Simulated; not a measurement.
## Zr(0001) / 5.0 Å vacuum / Zr(0001): how fine must the k-mesh be?

How does the current of Zr(0001) / 5.0 Å vacuum / Zr(0001) move with the k-mesh?

Method: plane-wave DFT, PBE, PAW files; density and current solved under bias between two reservoirs (Landauer), atoms on ideal sites; PAW set soft_1.

This is a report of a sequence of runs, with most program output left out.

## Step 1: The starting structure

The cell holds 20 atoms: 20 Zr. Cell: a = 3.232 Å, b = 3.232 Å, c = 65.323 Å, α = 90.0°, β = 90.0°, γ = 120.0°. It derives from Zr. Regions: left lead, 10 atoms (10 Zr); right lead, 10 atoms (10 Zr). Vacuum lies along c.

## Step 2: Transmission mesh of span 12 Å

This rung takes 4×4 points for the density and 6×6 for the transmission; the ladder names a rung by the width, 12 Å, that the transmission's count times the spacing of lattice rows has to reach. The coarsest rung comes first, to see how wrong a quick look can be.

File input.yaml:

```yaml
crystal:
  lattice:
    - [3.232, 0.0, 0.0]
    - [-1.616, 2.798994105, 0.0]
    - [0.0, 0.0, 65.323]
  atoms:
    - { symbol: Zr, position: [0.3333333333, 0.6666666667, 0.1071598059] }
    - { symbol: Zr, position: [0.6666666667, 0.3333333333, 0.1465563431] }
    - { symbol: Zr, position: [0.3333333333, 0.6666666667, 0.1859528803] }
    - { symbol: Zr, position: [0.6666666667, 0.3333333333, 0.2253494175] }
    - { symbol: Zr, position: [0.3333333333, 0.6666666667, 0.2647459547] }
    - { symbol: Zr, position: [0.6666666667, 0.3333333333, 0.3041424919] }
    - { symbol: Zr, position: [0.3333333333, 0.6666666667, 0.3435390291] }
    - { symbol: Zr, position: [0.6666666667, 0.3333333333, 0.3829355663] }
    - { symbol: Zr, position: [0.3333333333, 0.6666666667, 0.4223321035] }
    - { symbol: Zr, position: [0.6666666667, 0.3333333333, 0.4617286408] }
    - { symbol: Zr, position: [0.6666666667, 0.3333333333, 0.5382713592] }
    - { symbol: Zr, position: [0.3333333333, 0.6666666667, 0.5776678965] }
    - { symbol: Zr, position: [0.6666666667, 0.3333333333, 0.6170644337] }
    - { symbol: Zr, position: [0.3333333333, 0.6666666667, 0.6564609709] }
    - { symbol: Zr, position: [0.6666666667, 0.3333333333, 0.6958575081] }
    - { symbol: Zr, position: [0.3333333333, 0.6666666667, 0.7352540453] }
    - { symbol: Zr, position: [0.6666666667, 0.3333333333, 0.7746505825] }
    - { symbol: Zr, position: [0.3333333333, 0.6666666667, 0.8140471197] }
    - { symbol: Zr, position: [0.6666666667, 0.3333333333, 0.8534436569] }
    - { symbol: Zr, position: [0.3333333333, 0.6666666667, 0.8928401941] }
kpoints:
  mp_grid: { grid: [4, 4, 1] }
hamiltonian:
  xc: pbe
  pseudopotentials: { kind: paw, paw: { folder: soft_1 } }
scf:
  occupations: { method: fermi_dirac, width: 0.1 }
  max_iter: 80
output:
  current_voltage:
    leads: [[4, 6], [14, 16]]
    bias: [0.5]
    kmesh: [6, 6]
    de: 0.036
    electrode_ends: [9, 10]
  write_potential: true
  write_density: true
  volumetric_format: npy
```

Launch:

```console
$ dft run input.yaml --threads 4 --pin off --max-ram 15360MiB --backend cpu --events-out ev --progress --plain --runs-dir out
```

Wall time 2.9 min (4 threads of Arm Neoverse V1, shared host); peak memory 3.2 GiB.

The run finished; it serves as a test, and its numbers are not taken as the result.

## Step 3: Transmission mesh of span 25 Å

This rung takes 7×7 points for the density and 10×10 for the transmission; the ladder names a rung by the width, 25 Å, that the transmission's count times the spacing of lattice rows has to reach.

Changes to input.yaml since step 2:

```diff
@@ -27,3 +27,3 @@
 kpoints:
-  mp_grid: { grid: [4, 4, 1] }
+  mp_grid: { grid: [7, 7, 1] }
 hamiltonian:
@@ -38,3 +38,3 @@
     bias: [0.5]
-    kmesh: [6, 6]
+    kmesh: [10, 10]
     de: 0.036
```

It took 5.3 min on 4 threads; peak memory 3.6 GiB; 20 min of CPU time.

The run finished; it serves as a test, and its numbers are not taken as the result.

## Step 4: Transmission mesh of span 50 Å

This rung takes 7×7 points for the density and 18×18 for the transmission; the ladder names a rung by the width, 50 Å, that the transmission's count times the spacing of lattice rows has to reach.

Changes to input.yaml since step 3:

```diff
@@ -38,3 +38,3 @@
     bias: [0.5]
-    kmesh: [10, 10]
+    kmesh: [18, 18]
     de: 0.036
```

Wall time 7.5 min (4 threads); peak memory 3.6 GiB; 26 min of CPU time.

Numbers from this step:

```yaml
free_energy: -83673.9928 eV
energy_at_zero_smearing: -83673.5381 eV
fermi_energy: 10.20 eV
conductance_at_0_v: 1.18e14 S/m²
conductance_at_0_v_per_cell: 0.1381 G₀
current_at_0p5_v: 2.72e-6 A
voltage_drop_at_0p5_v: 0.3970 V
cell_area: 9.046 Å²
i_v_at_the_lowest_positive_bias_per_cell: 0.07017 G₀
```

Cell area 9.046 Å². The current through one cell, I by bias:

| bias (V) | current through one cell, I (μA) |
| --- | --- |
| 0.000 | 0 |
| 0.500 | 2.72 |

Curves for up to five of the biases; the window between the two Fermi levels is ±V/2. Transmission per spin, zone mean against energy, zero at the mean Fermi level; read off at these points:

| energy (eV) | 0 V | 0.5 V |
| --- | --- | --- |
| -0.540 | - | 0.0340 |
| -0.504 | - | 0.0420 |
| -0.468 | - | 0.0388 |
| -0.432 | - | 0.0290 |
| -0.396 | - | 0.0536 |
| -0.360 | - | 0.0550 |
| -0.324 | - | 0.0597 |
| -0.288 | 0.0724 | 0.0692 |
| -0.252 | 0.0648 | 0.0524 |
| -0.216 | 0.0815 | 0.0462 |
| -0.180 | 0.122 | 0.0488 |
| -0.144 | 0.113 | 0.0212 |
| -0.108 | 0.106 | 0.0227 |
| -0.072 | 0.107 | 0.0256 |
| -0.036 | 0.112 | 0.0263 |
| 0.000 | 0.128 | 0.0473 |
| 0.036 | 0.158 | 0.0790 |
| 0.072 | 0.198 | 0.0905 |
| 0.108 | 0.235 | 0.0922 |
| 0.144 | 0.239 | 0.106 |
| 0.180 | 0.274 | 0.142 |
| 0.216 | 0.265 | 0.135 |
| 0.252 | 0.313 | 0.124 |
| 0.288 | 0.320 | 0.135 |
| 0.324 | - | 0.160 |
| 0.360 | - | 0.165 |
| 0.396 | - | 0.177 |
| 0.432 | - | 0.165 |
| 0.468 | - | 0.207 |
| 0.504 | - | 0.208 |
| 0.540 | - | 0.262 |

Table of open channels of the leads at 0 V, zone mean by energy, zero at the Fermi level:

| energy (eV) | channels left | channels right |
| --- | --- | --- |
| -0.288 | 0.417 | 0.417 |
| -0.252 | 0.343 | 0.343 |
| -0.216 | 0.491 | 0.491 |
| -0.180 | 0.519 | 0.519 |
| -0.144 | 0.5 | 0.5 |
| -0.108 | 0.5 | 0.5 |
| -0.072 | 0.611 | 0.611 |
| -0.036 | 0.611 | 0.611 |
| 0.000 | 0.753 | 0.753 |
| 0.036 | 0.796 | 0.796 |
| 0.072 | 0.830 | 0.830 |
| 0.108 | 0.981 | 0.981 |
| 0.144 | 1 | 1 |
| 0.180 | 1.11 | 1.11 |
| 0.216 | 1.04 | 1.04 |
| 0.252 | 1.28 | 1.28 |
| 0.288 | 1.31 | 1.31 |

Hartree potential energy less that at 0 V, planar mean, 0.5 V against z:

z (Å), Hartree potential energy less that at 0 V, planar mean, 0.5 V (eV) and a bar from the least value:
```
        0     -0.002 ###############
        2      0.108 #####################
        4      0.213 ###########################
        6      0.256 ##############################
        8      0.251 ##############################
       10      0.250 ##############################
       12      0.249 ##############################
       14      0.245 #############################
       16      0.238 #############################
       18      0.231 #############################
       20      0.222 ############################
       22      0.205 ###########################
       24      0.199 ###########################
       26      0.183 ##########################
       28      0.144 #######################
       30      0.120 ######################
       32     -0.049 ############
       34     -0.072 ###########
       36     -0.115 ########
       38     -0.144 #######
       40     -0.176 #####
       42     -0.178 #####
       44     -0.197 ###
       46     -0.211 ###
       48     -0.229 ##
       50     -0.239 #
       52     -0.245 #
       54     -0.248 
       56     -0.249 
       58     -0.249 
       60     -0.256 
       62     -0.182 ####
       64     -0.075 ###########
```

The biased cycles converged, and the potential of a lead differs from one period to the next by at most 89 meV, more than the few hundredths of an eV wanted.

## Step 5: Transmission mesh of span 90 Å

This rung takes 11×11 points for the density and 34×34 for the transmission; the ladder names a rung by the width, 90 Å, that the transmission's count times the spacing of lattice rows has to reach.

Changes to input.yaml since step 4:

```diff
@@ -27,3 +27,3 @@
 kpoints:
-  mp_grid: { grid: [7, 7, 1] }
+  mp_grid: { grid: [11, 11, 1] }
 hamiltonian:
@@ -38,3 +38,3 @@
     bias: [0.5]
-    kmesh: [18, 18]
+    kmesh: [34, 34]
     de: 0.036
```

The job ended after 19 min (4 threads; peak memory 4.5 GiB; 65 min of CPU time).

Numbers from this step:

```
free energy                               : -83674.0994 eV
energy at zero smearing                   : -83673.6740 eV
Fermi energy                              : 10.18 eV
conductance at 0 V                        : 1.15e14 S/m²
conductance at 0 V per cell               : 0.1346 G₀
current at 0.5 V                          : 2.81e-6 A
voltage drop at 0.5 V                     : 0.4004 V
I/V at the lowest positive bias, per cell : 0.07265 G₀
```

Cell area 9.046 Å². Current through one cell, I against bias:

| bias (V) | current through one cell, I (μA) |
| --- | --- |
| 0.000 | 0 |
| 0.500 | 2.81 |

Curves for up to five of the biases; the window between the two Fermi levels is ±V/2. The transmission per spin, zone mean by energy, zero at the mean Fermi level; read off at these points:

| energy (eV) | 0 V | 0.5 V |
| --- | --- | --- |
| -0.540 | - | 0.0552 |
| -0.504 | - | 0.0430 |
| -0.468 | - | 0.0438 |
| -0.432 | - | 0.0479 |
| -0.396 | - | 0.0501 |
| -0.360 | - | 0.0541 |
| -0.324 | - | 0.0589 |
| -0.288 | 0.0709 | 0.0566 |
| -0.252 | 0.0891 | 0.0564 |
| -0.216 | 0.0867 | 0.0617 |
| -0.180 | 0.0852 | 0.0481 |
| -0.144 | 0.0962 | 0.0289 |
| -0.108 | 0.109 | 0.0284 |
| -0.072 | 0.112 | 0.0267 |
| -0.036 | 0.106 | 0.0366 |
| 0.000 | 0.126 | 0.0518 |
| 0.036 | 0.151 | 0.0675 |
| 0.072 | 0.175 | 0.0858 |
| 0.108 | 0.198 | 0.108 |
| 0.144 | 0.233 | 0.125 |
| 0.180 | 0.251 | 0.133 |
| 0.216 | 0.290 | 0.128 |
| 0.252 | 0.341 | 0.125 |
| 0.288 | 0.336 | 0.139 |
| 0.324 | - | 0.134 |
| 0.360 | - | 0.149 |
| 0.396 | - | 0.171 |
| 0.432 | - | 0.186 |
| 0.468 | - | 0.210 |
| 0.504 | - | 0.233 |
| 0.540 | - | 0.246 |

Table of open channels of the leads at 0 V, zone mean by energy, zero at the Fermi level:

| energy (eV) | channels left | channels right |
| --- | --- | --- |
| -0.288 | 0.371 | 0.371 |
| -0.252 | 0.428 | 0.428 |
| -0.216 | 0.454 | 0.454 |
| -0.180 | 0.439 | 0.439 |
| -0.144 | 0.503 | 0.503 |
| -0.108 | 0.550 | 0.550 |
| -0.072 | 0.561 | 0.561 |
| -0.036 | 0.602 | 0.602 |
| 0.000 | 0.628 | 0.628 |
| 0.036 | 0.706 | 0.706 |
| 0.072 | 0.791 | 0.791 |
| 0.108 | 0.843 | 0.843 |
| 0.144 | 0.957 | 0.957 |
| 0.180 | 1.06 | 1.06 |
| 0.216 | 1.21 | 1.21 |
| 0.252 | 1.23 | 1.23 |
| 0.288 | 1.27 | 1.27 |

Hartree potential energy less that at 0 V, planar mean, 0.5 V against z:

| z (Å) | Hartree potential energy less that at 0 V, planar mean, 0.5 V (eV) |
| --- | --- |
| 0.0 | 0.00168 |
| 2.5 | 0.138 |
| 5.0 | 0.252 |
| 7.5 | 0.252 |
| 10.0 | 0.250 |
| 12.5 | 0.248 |
| 15.0 | 0.241 |
| 17.5 | 0.234 |
| 20.0 | 0.219 |
| 22.5 | 0.205 |
| 25.0 | 0.186 |
| 27.5 | 0.146 |
| 30.0 | 0.124 |
| 32.5 | -0.0810 |
| 35.0 | -0.119 |
| 37.5 | -0.143 |
| 40.0 | -0.187 |
| 42.5 | -0.193 |
| 45.0 | -0.202 |
| 47.5 | -0.222 |
| 50.0 | -0.235 |
| 52.5 | -0.243 |
| 55.0 | -0.247 |
| 57.5 | -0.248 |
| 60.0 | -0.255 |
| 62.5 | -0.153 |
| 65.0 | -0.0160 |

The conductance at 0 V is 1.2e14 S/m², 2.6 % under the 1.2e14 S/m² of the last finished run.

## Step 6: Current against the setting

This step: plane-wave DFT, PBE, PAW files; density and current solved under bias between two reservoirs (Landauer), atoms on ideal sites; current against the mesh across the current; PAW set soft_1.

Current at 0.5 V against span of the transmission's mesh:

| span of the transmission's mesh (Å) | current at 0.5 V (μA) |
| --- | --- |
| 12.0 | 1.38 |
| 25.0 | 2.88 |
| 50.0 | 2.72 |
| 90.0 | 2.81 |

Table of conductance at 0 V by span of the transmission's mesh:

| span of the transmission's mesh (Å) | conductance at 0 V (S/m²) |
| --- | --- |
| 12.0 | 5.8e13 |
| 25.0 | 1.4e14 |
| 50.0 | 1.2e14 |
| 90.0 | 1.2e14 |

## Step 7: Outcome

| Property | Result |
| --- | --- |
| current at 0.5 V, least span asked of the mesh across the current 50 Å | 2.718 µA |
| current at 0.5 V, least span asked of the mesh across the current 90 Å | 2.814 µA |

What this shows: Over the ladder the current at 0.5 V spans 110 %. Against the dearest finished run (19 min), the cheapest (2.9 min) is 51 % off in the current and the next-dearest (7.5 min) 3.4 %. The dearest run is a reference, not a converged limit. Both meshes change along the ladder, but the two middle rungs share the density's mesh: between them the current moves by 5.7 %, the effect of the transmission's mesh alone. On every other k-point the current of the dearest run differs by up to 2.0 % (at 0.5 V), a sign, though no proof, that the mesh serves. The drop across the junction at 0.5 V runs from 0.362 to 0.400 V, and the leads' misfit from 89 to 142 meV.

[Logs are printed without paths, hosts, clocks, repeated set-up lines and the standing remarks that a program may print on its own settings, such as how far it seeks lower states.]

[Hosts, paths, dates, database ids (printed as entryN), source tags and the programs' standing remarks are cut or masked in the printed files.]
